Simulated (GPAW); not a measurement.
# 1T-GeI2 monolayer: work function by functional and basis, part 2 of 2

Aim: the work function of both faces of 1T-GeI2 monolayer, and its spread over functionals and bases. Where a layer proves gapped, the work function hangs on where the smearing puts the Fermi level, and the band edges take its place.

GPAW 26.7.0; GPAW, PAW setups; layer in a repeated cell with vacuum, relaxation of atoms and in-plane cell (the session's first sound run).

So far, upper work function (eV): step 3 (plane waves, PBE) 4.85; step 4 (RPBE) 4.70.

### 5. Self-consistent run: xc = "vdW-DF2"

The same geometry under vdW-DF2, to see how far the functional moves the levels against the vacuum (the van der Waals functionals take revPBE setups).

File run.py:

```python
import json
import numpy as np
from ase import Atoms
from gpaw import GPAW, PW

slab = Atoms(
    ['I', 'Ge', 'I'],
    positions=[
        [2.14986, 1.24122, 8.00000],
        [-0.00000, -0.00000, 9.74427],
        [0.00000, 2.48245, 11.48852]],
    cell=[[4.29972, 0.0, 0.0], [-2.14986, 3.72367, 0.0], [0.0, 0.0, 19.4885]],
    pbc=[True, True, False])

slab.calc = GPAW(mode=PW(400), xc='vdW-DF2', kpts={'size': (9, 9, 1), 'gamma': True},
                 occupations={'name': 'fermi-dirac', 'width': 0.05}, nbands='200%',
                 convergence={'density': 1e-05}, maxiter=200,
                 poissonsolver={'dipolelayer': 'xy'},
                 symmetry={'tolerance': 1e-3}, txt='slab.txt')
result = {}
energy = slab.get_potential_energy()
fermi = slab.calc.get_fermi_level()
v = slab.calc.get_electrostatic_potential().mean((0, 1)) - fermi
n = slab.calc.get_pseudo_density().mean((0, 1))
L = slab.cell[2, 2]
z = np.arange(len(v)) * L / len(v)
low, high = slab.positions[:, 2].min(), slab.positions[:, 2].max()
below, above = np.interp([low - 5.8, high + 5.8], z, v)
slopes = [np.interp(x, z, np.gradient(v, z)) for x in (low - 5.8, high + 5.8)]
eps = np.array([[slab.calc.get_eigenvalues(k, s) for k in range(len(slab.calc.get_ibz_k_points()))]
                for s in range(slab.calc.get_number_of_spins())]) - fermi
top, bottom = eps[eps < 0].max(), eps[eps > 0].min()
dipole = slab.get_dipole_moment()[2]
print(f'energy {energy:.4f} eV, Fermi level {fermi:.4f} eV, dipole {dipole:.5f} e A')
print(f'potential 5.8 A off the faces, from the Fermi level: lower {below:.4f} eV, upper {above:.4f} eV')
print(f'slope of the potential there: lower {slopes[0]:.5f}, upper {slopes[1]:.5f} eV/A')
print(f'nearest levels on the mesh: {top:.4f} and {bottom:.4f} eV')
print('magnetic moment', round(slab.get_magnetic_moment(), 3))
result.update(energy=energy, fermi=fermi, dipole=dipole, below=below, above=above, slopes=slopes, edges=[top, bottom],
              z=z.tolist(), v=v.tolist(), n=n.tolist(), positions=slab.positions.tolist(),
              forces=slab.get_forces(apply_constraint=False).tolist(), moments=slab.get_magnetic_moments().tolist())
json.dump(result, open('result.json', 'w'))
```

On the command line:

```sh
OMP_NUM_THREADS=1 OPENBLAS_NUM_THREADS=1 python run.py
```

Wall time 22 s (1 thread of INTEL XEON PLATINUM 8581C at 2.10GHz (Emerald Rapids), shared host); peak memory 0.39 GiB.

This step gave:

* dipole along the normal: 0.001100 e·Å
* levels nearest the Fermi level on the mesh: -0.9372, 0.8500 eV from the Fermi level
* upper work function: 5.425 eV
* lower work function: 5.429 eV
* upper ionisation energy: 6.362 eV

The electrostatic potential energy of an electron (without an applied field's), less the Fermi level, planar mean by z:

z (Å), electrostatic potential energy of an electron (without an applied field's), less the Fermi level, planar mean (eV) and a bar from the least value:
```
      0.0        5.4 ##############################
      0.5        5.4 ##############################
      1.0        5.4 ##############################
      1.5        5.4 ##############################
      2.0        5.4 ##############################
      2.5        5.4 ##############################
      3.0        5.4 ##############################
      3.5        5.4 ##############################
      4.0        5.4 ##############################
      4.5        5.4 ##############################
      5.0        5.4 ##############################
      5.5        5.4 ##############################
      6.0        5.3 ##############################
      6.5        4.7 #############################
      7.0        2.7 ##########################
      7.5       -4.5 ##############
      8.0      -13.2 
      8.5       -5.8 ############
      9.0       -1.6 ###################
      9.5       -6.7 ##########
     10.0       -6.5 ###########
     10.5       -1.6 ###################
     11.0       -6.0 ############
     11.5      -13.1 
     12.0       -4.2 ##############
     12.5        2.7 ##########################
     13.0        4.8 #############################
     13.5        5.3 ##############################
     14.0        5.4 ##############################
     14.5        5.4 ##############################
     15.0        5.4 ##############################
     15.5        5.4 ##############################
     16.0        5.4 ##############################
     16.5        5.4 ##############################
     17.0        5.4 ##############################
     17.5        5.4 ##############################
     18.0        5.4 ##############################
     18.5        5.4 ##############################
     19.0        5.4 ##############################
```

The highest filled level lies 0.937 eV under the Fermi level, so the ionisation energy from the upper face is 5.425 + 0.937 = 6.362 eV, against 5.973 eV in the base run.

### 6. OptPBE vdW: xc = "optPBE-vdW"

The same geometry under optPBE-vdW, to see how far the functional moves the levels against the vacuum (the van der Waals functionals take revPBE setups).

run.py: that of step 5 with these lines changed.

```diff
@@ -14,3 +14,3 @@
 
-slab.calc = GPAW(mode=PW(400), xc='vdW-DF2', kpts={'size': (9, 9, 1), 'gamma': True},
+slab.calc = GPAW(mode=PW(400), xc='optPBE-vdW', kpts={'size': (9, 9, 1), 'gamma': True},
                  occupations={'name': 'fermi-dirac', 'width': 0.05}, nbands='200%',
```

The job ended after 21 s (1 thread; peak memory 0.39 GiB).

Numbers from this step:

```
levels nearest the Fermi level on the mesh : -1.227, 0.9419 eV from the Fermi level
upper work function                        : 4.963 eV
lower work function                        : 4.966 eV
upper ionisation energy                    : 6.190 eV
```

The highest filled level lies 1.23 eV under the Fermi level, so the ionisation energy from the upper face is 4.963 + 1.23 = 6.190 eV, against 5.973 eV in the base run.

### 7. Self-consistent run: xc = "LDA"

The same geometry under LDA, to see how far the functional moves the levels against the vacuum.

run.py: that of step 6 with these lines changed.

```diff
@@ -14,3 +14,3 @@
 
-slab.calc = GPAW(mode=PW(400), xc='optPBE-vdW', kpts={'size': (9, 9, 1), 'gamma': True},
+slab.calc = GPAW(mode=PW(400), xc='LDA', kpts={'size': (9, 9, 1), 'gamma': True},
                  occupations={'name': 'fermi-dirac', 'width': 0.05}, nbands='200%',
```

It took 10 s on 1 thread; peak memory 0.2 GiB.

Numbers from this step:

| Quantity | Value |
| --- | --- |
| dipole along the normal | 0.001115 e·Å |
| levels nearest the Fermi level on the mesh | -1.063, 0.9435 eV from the Fermi level |
| upper work function | 5.159 eV |
| lower work function | 5.163 eV |
| upper ionisation energy | 6.223 eV |

Table of electrostatic potential energy of an electron (without an applied field's), less the Fermi level, planar mean by z:

z (Å), electrostatic potential energy of an electron (without an applied field's), less the Fermi level, planar mean (eV) and a bar from the least value:
```
        0        5.2 ##############################
        1        5.2 ##############################
        2        5.2 ##############################
        3        5.2 ##############################
        4        5.2 ##############################
        5        5.2 ##############################
        6        5.0 ##############################
        7        2.6 ##########################
        8      -13.0 
        9       -1.3 ###################
       10       -6.2 ###########
       11       -5.8 ############
       12       -4.2 ###############
       13        4.6 #############################
       14        5.1 ##############################
       15        5.2 ##############################
       16        5.2 ##############################
       17        5.2 ##############################
       18        5.2 ##############################
       19        5.2 ##############################
```

The highest filled level lies 1.06 eV under the Fermi level, so the ionisation energy from the upper face is 5.159 + 1.06 = 6.223 eV, against 5.973 eV in the base run.

### 8. Self-consistent run: xc = "revPBE"

The same geometry under revPBE, to see how far the functional moves the levels against the vacuum.

run.py: that of step 7 with these lines changed.

```diff
@@ -14,3 +14,3 @@
 
-slab.calc = GPAW(mode=PW(400), xc='LDA', kpts={'size': (9, 9, 1), 'gamma': True},
+slab.calc = GPAW(mode=PW(400), xc='revPBE', kpts={'size': (9, 9, 1), 'gamma': True},
                  occupations={'name': 'fermi-dirac', 'width': 0.05}, nbands='200%',
```

Wall time 10 s (1 thread); peak memory 0.21 GiB.

This step gave:

```yaml
dipole_along_the_normal: 0.001100 e·Å
levels_nearest_the_fermi_level_on_the_mesh: -1.176, 0.9853 eV from the Fermi level
upper_work_function: 4.705 eV
lower_work_function: 4.709 eV
upper_ionisation_energy: 5.882 eV
```

The highest filled level lies 1.18 eV under the Fermi level, so the ionisation energy from the upper face is 4.705 + 1.18 = 5.882 eV, against 5.973 eV in the base run.

### 9. Real-space grid: mode = "fd"

A real-space grid is a second complete basis, so it checks the plane-wave result.

run.py: that of step 8 with these lines changed.

```diff
@@ -3,3 +3,3 @@
 from ase import Atoms
-from gpaw import GPAW, PW
+from gpaw import GPAW
 
@@ -14,3 +14,3 @@
 
-slab.calc = GPAW(mode=PW(400), xc='revPBE', kpts={'size': (9, 9, 1), 'gamma': True},
+slab.calc = GPAW(mode='fd', h=0.18, xc='PBE', kpts={'size': (9, 9, 1), 'gamma': True},
                  occupations={'name': 'fermi-dirac', 'width': 0.05}, nbands='200%',
```

It took 47 s on 1 thread; peak memory 0.43 GiB.

Numbers from this step:

```
dipole along the normal                    : 3.28e-4 e·Å
levels nearest the Fermi level on the mesh : -1.158, 0.9512 eV from the Fermi level
upper work function                        : 4.814 eV
lower work function                        : 4.817 eV
upper ionisation energy                    : 5.972 eV
```

The highest filled level lies 1.16 eV under the Fermi level, so the ionisation energy from the upper face is 4.814 + 1.16 = 5.972 eV, against 5.973 eV in the base run.

### 10. Atomic orbitals: mode = "lcao"

Atom-centred orbitals end a few angstrom from the surface, which tests how much the density's tail matters.

run.py: that of step 9 with these lines changed.

```diff
@@ -14,4 +14,4 @@
 
-slab.calc = GPAW(mode='fd', h=0.18, xc='PBE', kpts={'size': (9, 9, 1), 'gamma': True},
-                 occupations={'name': 'fermi-dirac', 'width': 0.05}, nbands='200%',
+slab.calc = GPAW(mode='lcao', basis='dzp', h=0.18, xc='PBE', kpts={'size': (9, 9, 1), 'gamma': True},
+                 occupations={'name': 'fermi-dirac', 'width': 0.05}, nbands='120%',
                  convergence={'density': 1e-05}, maxiter=200,
```

Elapsed: 14 s, on 1 thread; peak memory 0.26 GiB.

Numbers from this step:

| Property | Result |
| --- | --- |
| levels nearest the Fermi level on the mesh | -1.212, 0.9437 eV from the Fermi level |
| upper work function | 4.529 eV |
| lower work function | 4.533 eV |
| upper ionisation energy | 5.741 eV |

The highest filled level lies 1.21 eV under the Fermi level, so the ionisation energy from the upper face is 4.529 + 1.21 = 5.741 eV, against 5.973 eV in the base run.

### 11. Cost and result by level

Times are for 1 thread of INTEL XEON PLATINUM 8581C at 2.10GHz (Emerald Rapids), shared host. Results by setting:

```
no.         run  upper ionisation energy (eV)  time  memory (GiB)
  1          pw                         5.973  12 s          0.21
  2        RPBE                         5.882  12 s          0.21
  3     vdW DF2                         6.362  22 s          0.39
  4  optPBE vdW                         6.190  21 s          0.39
  5         LDA                         6.223  10 s           0.2
  6      revPBE                         5.882  10 s          0.21
  7          fd                         5.972  47 s          0.43
  8        lcao                         5.741  14 s          0.26
```

### 12. Side by side

Results and costs are gathered.

This step: comparison of work functions, dipole and cost (GPAW 26.7.0).

Ladder, by row:

```
      step  code  work function, upper (eV)  work function, lower (eV)  dipole (e Å)  wall time (s)  peak memory (GiB)  threads
        pw  GPAW                      4.849                      4.853      0.001103          11.84               0.21        1
      RPBE  GPAW                      4.704                      4.708      0.001099          11.75               0.21        1
   vdW-DF2  GPAW                      5.425                      5.429        0.0011          21.71               0.39        1
optPBE-vdW  GPAW                      4.963                      4.966        0.0011          20.75               0.39        1
       LDA  GPAW                      5.159                      5.163      0.001115          10.27                0.2        1
    revPBE  GPAW                      4.705                      4.709        0.0011          10.09               0.21        1
        fd  GPAW                      4.814                      4.817       3.28e-4          46.57               0.43        1
      lcao  GPAW                      4.529                      4.533       3.28e-4          14.24               0.26        1
```

### 13. A changed run

One more run, with changed settings.

This step: GPAW, PAW setups; slab in vacuum (GPAW 26.7.0).

run.py: that of step 10 with these lines changed.

```diff
@@ -3,3 +3,3 @@
 from ase import Atoms
-from gpaw import GPAW
+from gpaw import GPAW, PW
 
@@ -14,5 +14,5 @@
 
-slab.calc = GPAW(mode='lcao', basis='dzp', h=0.18, xc='PBE', kpts={'size': (9, 9, 1), 'gamma': True},
-                 occupations={'name': 'fermi-dirac', 'width': 0.05}, nbands='120%',
-                 convergence={'density': 1e-05}, maxiter=200,
+slab.calc = GPAW(mode=PW(400), xc='PBE', kpts={'size': (9, 9, 1), 'gamma': True},
+                 occupations={'name': 'fermi-dirac', 'width': 0.05}, nbands='200%',
+                 convergence={'density': 1e-05}, maxiter=6,
                  poissonsolver={'dipolelayer': 'xy'},
```

Elapsed: 8.4 s, on 1 thread; peak memory 0.21 GiB.

The fault put into the input: too few SCF iterations (maxiter = 6).

### 14. Summary of results

```json
{
 "work function, both faces (Fermi level placed in the gap by the smearing)": "4.85 eV",
 "ionisation energy from the upper face (highest filled level on the mesh)": "5.97 eV",
 "electron affinity from the upper face (lowest empty Kohn-Sham level on the mesh)": "3.86 eV",
 "dipole along the normal": "0.0011 e Å, near the numerical noise"
}
```

With plane waves and PBE the ionisation energy from the upper face is 5.97 eV and the Kohn-Sham electron affinity 3.86 eV. The levels nearest the Fermi level on the mesh lie 2.11 eV apart, so the slab is gapped there: the smearing puts the Fermi level inside the gap, and from either face the ionisation energy is the work function plus 1.1 eV. Both are Kohn-Sham levels on the mesh, and semilocal gaps are too small, so the affinity tends to come out too large and the ionisation energy too small. Work functions of a gapped slab move with the place of the Fermi level in the gap; over the runs without a planted fault the highest filled level on the mesh lies 5.74 (lcao) to 6.36 eV (vdW-DF2) under the upper vacuum level. With elements this heavy, spin-orbit coupling can move band edges by tenths of an eV. The small printed dipole stands for a step of -12 meV from the lower to the upper face, and the probes find -3.7 meV; values this small are near the numerical noise of both. The layer's cell and atoms come from the relaxation; spin-orbit coupling and temperature are left out.

[Logs are printed without paths, hosts, clocks, repeated set-up lines and the standing remarks that a program may print on its own settings, such as how far it seeks lower states.]

[Hosts, paths, dates, database ids (printed as entryN), source tags and the programs' standing remarks are cut or masked in the printed files.]
